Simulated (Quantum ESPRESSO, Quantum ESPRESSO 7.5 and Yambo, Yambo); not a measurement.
# How the form of the self-energy moves the gap of PbO2 (1T monolayer)

Wanted: the gap of PbO2 (1T monolayer) under several approximations, with cost.

Method: PBE and many-body steps on it, plane waves, in Quantum ESPRESSO 7.5 and Yambo 5.3.0.

## (1) The starting structure

The cell holds 3 atoms: 1 Pb and 2 O. Cell: a = 3.418 Å, b = 3.418 Å, c = 14.000 Å, α = 90.0°, β = 90.0°, γ = 120.0°. Vacuum lies along c.

The structure was relaxed with PBE. The runs that relaxed it are not among those shown. Spin-orbit coupling is left out unless a step names it.

## (2) Empty states on the mesh, 9×9×1 mesh, 126 bands

This step: Quantum ESPRESSO 7.5; DFT, PBE, plane waves, norm-conserving pseudopotentials.

The sums over transitions need many empty states on a uniform mesh; this step solves for them.

pw.in

```
&control
  calculation = 'nscf'
  prefix = 'x'
  outdir = 'o'
  pseudo_dir = 'pseudo'
/
&system
  ibrav = 0
  nat = 3
  ntyp = 2
  ecutwfc = 72.0
  nbnd = 126
  force_symmorphic = .true.
/
&electrons
  conv_thr = 1e-9
  electron_maxstep = 80
  diago_full_acc = .true.
  diago_thr_init = 5e-6
/
ATOMIC_SPECIES
  Pb 207.2 Pb.upf
  O 15.999 O.upf
CELL_PARAMETERS angstrom
  3.4177735465 -0.0000000001 0.0000000000
  -1.7088867731 2.9598787157 0.0000000000
  0.0000000000 0.0000000000 14.0000000000
ATOMIC_POSITIONS crystal
  Pb 0.0000000000 0.0000000000 0.5000000000
  O 0.3333333333 0.6666666667 0.5761569020
  O 0.6666666667 0.3333333333 0.4238430980
K_POINTS automatic
  9 9 1 0 0 0
```

The run is started by

```
> OMP_NUM_THREADS=1 mpirun -n 4 pw.x -nk 4 -in pw.in > pw.out
```

Output:

```text
Program PWSCF v.7.5 starts

     This program is part of the open-source Quantum ESPRESSO suite
     for quantum simulation of materials; please cite
         "P. Giannozzi et al., J. Phys.:Condens. Matter 21 395502 (2009);
         "P. Giannozzi et al., J. Phys.:Condens. Matter 29 465901 (2017);
         "P. Giannozzi et al., J. Chem. Phys. 152 154105 (2020);
     in publications or presentations arising from this work. More details at

     Atomic positions and unit cell read from directory:
     o/x.save/

     Message from routine setup:
[...]
31.7163  32.3206  32.7127  32.9668  33.1525  33.2996  33.9281  34.4606
     [... 4 further rows ...]
    47.5740  47.6389  47.6801  47.8889  47.9853  48.5904  48.8657  48.9892
    48.9893  49.4139  49.6797  49.7785  50.2093  50.8226

          k = 0.0000 0.3849 0.0000 (  9869 PWs)   bands (ev):

     [... further k-points ...]

     highest occupied, lowest unoccupied level (ev):    -3.2667   -2.0222

     XML data file, pseudopotentials, collected wavefunctions

=------------------------------------------------------------------------------=
   JOB DONE.
=------------------------------------------------------------------------------=
```

Wall time 29 s (4 MPI ranks of Arm Neoverse V2, shared host); peak memory 0.68 GiB.

This step gave:

* gap: 1.245 eV
* k of the valence top: 0.2222, 0.3333, 0
* k of the conduction bottom: 0, 0, 0
* least direct gap: 1.604 eV
* k points computed: 12
* lowest point of the top converged band, above the valence top: 51.6768 eV

On this mesh the gap is 1.245 eV.

The density comes from a self-consistent run that is not shown.

## (3) Conversion and set-up

This step: Yambo 5.3.0; conversion and set-up on PBE, plane waves, norm-conserving pseudopotentials.

The states are converted to the many-body program's format and the q mesh is built.

The run is started by

```
> (cd o/x.save; p2y > p2y.log; mv SAVE ../..); yambo > setup.log
```

Output:

```text
 Yambo, version 5.3.0

 [02] CORE Variables Setup
 =========================

  [02.01] Unit cells
  ==================

  Cell kind             :  HCP
  Atoms in the cell     :  Pb  O
  number of Pb atoms    :  1
  number of O  atoms    :  2

  List of atomic masses
  Mass of Pb    :  207.2000
  Mass of O     :  15.99900

  List of atomic coordinates    : [cc]
  Pb1       :   0.00000   0.00000  13.22808  order 1
  O1       : -0.13396E-09   3.7289       15.243      order 2
  O2       :   3.22933   1.86445  11.21326  order 3

[...]
K/Q-points units:
 rlu = crystal or reduced units; cc = cartesian coordinates; iku = interal k-units

 Q [ 1]         [rlu]:  0.000000  0.000000  0.000000
 Q [ 2]         [rlu]:  0.80102E-17  0.11111       0.0000
 Q [ 3]         [rlu]:  0.16020E-16  0.22222       0.0000
[...]
Q [ 8]         [rlu]:  0.111111  0.333333  0.000000
 Q [ 9]         [rlu]:  0.111111  0.444444  0.000000
 Q [10]         [rlu]:  0.222222  0.222222  0.000000
 Q [11]         [rlu]:  0.222222  0.333333  0.000000
 Q [12]         [rlu]:  0.333333  0.333333  0.000000

  [03.01] X indexes
  =================

   [03.01.01] Sigma indexes
   ========================

 [06] Game Over & Game summary
```

## (4) G0W0, Godby-Needs plasmon pole

G0W0 replaces the xc potential by the self-energy, built once from these orbitals. Only a window of levels is corrected, while the sums run over the empty bands that the input names.

This step: G0W0 on PBE, plane waves, norm-conserving pseudopotentials.

gw2.in

```
HF_and_locXC
gw0
dyson
ppa
em1d
rim_cut
rim_w
RandQpts= 3000000
RandGvec= 100 RL
CUTGeo= "slab z"
RandGvecW= 9 RL
EXXRLvcs= 72 Ry
VXCRLvcs= 288 Ry
Chimod= "HARTREE"
% BndsRnXp
 1 | 65 |
%
NGsBlkXp= 6.5 Ry
% LongDrXp
 1 | 1 | 0 |
%
% GbndRnge
 1 | 65 |
%
DysSolver= "n"
ExtendOut
PPAPntXp= 27.21138 eV
% QPkrange
 11 | 11 | 12 | 15 |
 1 | 1 | 12 | 15 |
%
```

The run is started by

```
> OMP_NUM_THREADS=1 mpirun -n 4 yambo -F gw2.in -J gw2 -C gw2 > gw2.log
```

Output:

```text
 Yambo, version 5.3.0

 [02] CORE Variables Setup
 =========================

  [... cell, symmetries and grids as in the set-up ...]

  [02.05] Energies & Occupations
  ==============================

  [X] === General ===
  [X] Electronic Temperature                        :  0.000000  0.000000 [eV K]
  [X] Bosonic    Temperature                        :  0.000000  0.000000 [eV K]
  [X] Finite Temperature mode                       : no
  [X] El. density                                   :  0.18358E+24 [cm-3]
  [X] Fermi Level                                   : -3.266667 [eV]

  [X] === Gaps and Widths ===
  [X] Conduction Band Min                           :  1.244515 [eV]
  [X] Valence Band Max                              :  0.000000 [eV]
  [X] Filled Bands                                  :  13
  [X] Empty Bands                                   :   14  126
  [X] Direct Gap                                    :  1.604166 [eV]
  [X] Direct Gap localized at k                     :  1
  [X] Indirect Gap                                  :  1.244515 [eV]
  [X] Indirect Gap between kpts                     :  11   1
  [X] Last valence band width                       :  0.359651 [eV]
  [X] 1st conduction band width                     :  2.437372 [eV]

 [03] Transferred momenta grid and indexing
 ==========================================

 IBZ Q-points                                      :  12
 BZ  Q-points                                      :   81

 K/Q-points units:
 rlu = crystal or reduced units; cc = cartesian coordinates; iku = interal k-units

 Q [ 1]         [rlu]:  0.000000  0.000000  0.000000
 Q [ 2]         [rlu]:  0.80102E-17  0.11111       0.0000
 Q [ 3]         [rlu]:  0.16020E-16  0.22222       0.0000
 Q [ 4]         [rlu]:  0.24031E-16  0.33333       0.0000
 Q [ 5]         [rlu]:  0.32041E-16  0.44444       0.0000
 Q [ 6]         [rlu]:  0.111111  0.111111  0.000000
 Q [ 7]         [rlu]:  0.111111  0.222222  0.000000
 Q [ 8]         [rlu]:  0.111111  0.333333  0.000000
 Q [ 9]         [rlu]:  0.111111  0.444444  0.000000
 Q [10]         [rlu]:  0.222222  0.222222  0.000000
 Q [11]         [rlu]:  0.222222  0.333333  0.000000
 Q [12]         [rlu]:  0.333333  0.333333  0.000000

 [04] Coloumb potential Random Integration (RIM)
 ===============================================

 Performing RIM of v_slab

  [04.01] RIM initialization
  ==========================

  * Diagonal components only detected *

  8 x (sBL volume)        :  0.025633 [a.u.]
  sBZ random points       :  3000000
  Points outside the sBZ  :  24000829
  RL volume               :  0.259536 [a.u.]
  Integrated volume       :  0.259527 [a.u.]

  [04.02] RIM integrals
  =====================

  Gamma point sphere radius             :  0.029307 [a.u.]
  Points outside the sphere             :  2398884
  [Int_sBZ(q=0) 1/q^2]*(Vol_sBZ)^(-1/3) =:  7.176830
                                 should be <:  7.795600

  Summary of Coulomb integrals for non-metallic bands |Q|[au] RIM/Bare

  Q [1] 0.100000E-4 0.920626 * Q [2] 0.124814 0.875729
  Q [6] 0.216185 0.976731 * Q [3] 0.249629 0.990875
  Q [7] 0.330228 1.005297 * Q [4] 0.374443 1.007433
  Q [10] 0.432370 1.007958 * Q [8] 0.450025 1.007828
  Q [5] 0.499257 1.007206 * Q [11] 0.544053 1.006530
  Q [9] 0.571971 1.006074 * Q [12] 0.648554 1.004970
  Non-periodic chartesian directions : none
  Optical renormalization            :  26.45617 [au]
  Polarizability dimension           : length

 [05] Coloumb potential CutOffslab
 =================================

 Cut directionsZ
 Slab Cutoff:Z
 Symmetry test passed : yes

 [06] Dipoles
 ============

  [06.01] Setup: observables and procedures
  =========================================

 [07] Dynamic Dielectric Matrix (PPA)
 ====================================

 [WR./gw2//ndb.pp]---------------------------------------------------------------
  Brillouin Zone Q/K grids (IBZ/BZ)                :   12   81   12   81
  RL vectors                                       :  12197 [WF]
[...]
BZ energy Double Grid                            : no
  BZ energy DbGd points                            : 0
  BZ Q point size factor                           : -1.000000
  X Optical Averaged directions                    : none

 [08] Local Exchange-Correlation + Non-Local Fock
 ================================================

 [VXC] Plane waves :   78893
 [EXS] Plane waves :   9893

 QP @ state[ 1 ] K range:  1  1
 QP @ state[ 1 ] b range:  12  15
 QP @ state[ 2 ] K range:  11  11
 QP @ state[ 2 ] b range:  12  15

 [xc] Functional : Perdew, Burke & Ernzerhof(X)+Perdew, Burke & Ernzerhof(C)
 [xc] LIBXC used to calculate xc functional
  PP Number of Atomic Species                      :  2
  NLCC RL compoments                               :   78893
  PP Number of Atomic Species                      :  2
  NLCC RL compoments                               :   78893

 [xc] E_xc :  -14.35109 [Ha]
      E_xc :  -28.70218 [Ry]

  Local XC kind (lXC) : Perdew, Burke & Ernzerhof(X)+Perdew, Burke & Ernzerhof(C)
  Non-Local XC kind (nlXC) : Hartree-Fock

  Corrections @ K [1] :  [eV]
 <12|nlXC|12> = -23.82030 -0.33928E-17 <12|lXC|12> = -19.84074 -0.37763E-15
 <13|nlXC|13> = -23.82030 -0.15847E-16 <13|lXC|13> = -19.84074 -0.38946E-29
 <14|nlXC|14> = -15.38952 -0.31236E-17 <14|lXC|14> = -16.80665  0.47204E-16
 <15|nlXC|15> = -8.004174  0.15843E-18 <15|lXC|15> = -11.22043 -0.87636E-28

  Corrections @ K [11] :  [eV]
 <12|nlXC|12> = -24.12073 -0.69124E-17 <12|lXC|12> = -19.26025 -0.37763E-15
 <13|nlXC|13> = -24.60992 -0.93463E-17 <13|lXC|13> = -19.49169 -0.18882E-15
 <14|nlXC|14> = -15.27601  0.14526E-17 <14|lXC|14> = -19.12774 -0.19472E-15
 <15|nlXC|15> = -8.383568  0.39119E-18 <15|lXC|15> = -12.93744 -0.24782E-15

 [09] Dyson equation: Newton solver
 ==================================

  [09.01] RIM-W interpolation
  ===========================

  [WARNING] RIM-W works only for 2D semiconductors with slab cutoff
  Found compatible q grid: 2D
  q_min[ 1 ]:  0.11111      0.40682E-11   0.0000     [rlu]
   0.111111  0.055556  0.000000 [iku]
  q_min[ 2 ]:  0.54961E-11  0.11111       0.0000     [rlu]
   0.92500E-11  0.11111       0.0000     [iku]
  G-vectors :   9
  G-vectors loaded:   61
  Number of interpolated frequencies:  2

  Evaluating coefficients q = 0
  Evaluating coefficients q = 0

  [09.02] RIM-W integrals
  =======================

  8 x (sBL volume)        :  0.025633 [a.u.]
  sBZ random points       :  3000000
  Points outside the sBZ  :  24000829
  RL volume               :  0.259536 [a.u.]
  Integrated volume       :  0.259527 [a.u.]

  [09.03] RIM integrals
  =====================

  Comparison between head Wc = W - v averages: < Wc > [au] RIM-W/RIM

   < -Wc [Q = 1] > 0.161193E-1 0.130602E-4 * < -Wc [Q = 2] > 0.004273 0.004173
   < -Wc [Q = 3] > 0.975478E-3 0.963033E-3 * < -Wc [Q = 4] > 0.355746E-3 0.352440E-3
   < -Wc [Q = 5] > 0.164491E-3 0.163432E-3 * < -Wc [Q = 6] > 0.001365 0.001345
   < -Wc [Q = 7] > 0.492933E-3 0.488195E-3 * < -Wc [Q = 8] > 0.219543E-3 0.218116E-3
   < -Wc [Q = 9] > 0.112935E-3 0.112437E-3 * < -Wc [Q = 10] > 0.245726E-3 0.244210E-3
   < -Wc [Q = 11] > 0.131346E-3 0.130814E-3 * < -Wc [Q = 12] > 0.795997E-4 0.793873E-4

  Comparison between head Wc = W - v averages: < Wc > [au] RIM-W/RIM

   < -Wc [G = 1,G`=0] > 0.161193E-1 0.130602E-4 * < -Wc [G = 2,G`=0] >-0.968678E-3  0.00000
   < -Wc [G = 3,G`=0] >-0.968707E-3  0.00000 * < -Wc [G = 4,G`=0] > 0.295082E-4  0.00000
   < -Wc [G = 5,G`=0] > 0.295113E-4  0.00000 * < -Wc [G = 6,G`=0] > 0.243729E-4  0.00000
   < -Wc [G = 7,G`=0] > 0.243671E-4  0.00000 * < -Wc [G = 8,G`=0] >-0.863591E-5  0.00000
   < -Wc [G = 9,G`=0] >-0.863552E-5  0.00000

 [10] G0W0 (W PPA)
 =================

 [  GW  ] Bands range     :    1   65
 [GW/PPA] G damping       :  0.100000 [eV]

 QP @ state[ 1 ] K range:  1  1
 QP @ state[ 1 ] b range:  12  15
 QP @ state[ 2 ] K range:  11  11
 QP @ state[ 2 ] b range:  12  15

  Sc/G bands                                       :    1   65
  Sc/G damping                                     :  0.100000 ev
  Sc bands terminator                              : no
  Sx RL components                                 :   9893

  QP @ state[ 1 ] K range                          :  1  1
  QP @ state[ 1 ] b range                          :  12  15
  QP @ state[ 2 ] K range                          :  11  11
  QP @ state[ 2 ] b range                          :  12  15
  GF energies kind                                 : Perdew, Burke & Ernzerhof(X)+Perdew, Burke & Ernzerhof(C)
  GF WF`s kind                                     : Perdew, Burke & Ernzerhof(X)+Perdew, Burke & Ernzerhof(C)
  Xs energies kind                                 : Perdew, Burke & Ernzerhof(X)+Perdew, Burke & Ernzerhof(C)
  Xs WF`s kind                                     : Perdew, Burke & Ernzerhof(X)+Perdew, Burke & Ernzerhof(C)

 [14] Game Over & Game summary
```

This step gave:

- G0W0 gap on the points computed: 2.620 eV
- starting gap on the mesh: 1.245 eV
- k of the valence top: 0.2222, 0.3333, 0
- k of the conduction bottom: 0, 0, 0
- least direct G0W0 gap on the computed points: 2.742 eV
- Z at the valence top: 0.7268
- Z at the conduction bottom: 0.7747

The gap on the mesh goes from 1.24 eV to 2.62 eV, a correction of +1.38 eV.

[end of part 1 of 2]

[Paths, hosts, dates, memory and timing lines, banners, echoed tables and standing remarks are left out of the program output.]

[Logs are printed without paths, hosts, clocks, repeated set-up lines and the standing remarks that a program may print on its own settings, such as how far it seeks lower states.]

[Runs of the session that timed out or met a known fault of the program may be left out.]

[Hosts, paths, dates, database ids (printed as entryN), source tags and the programs' standing remarks are cut or masked in the printed files.]
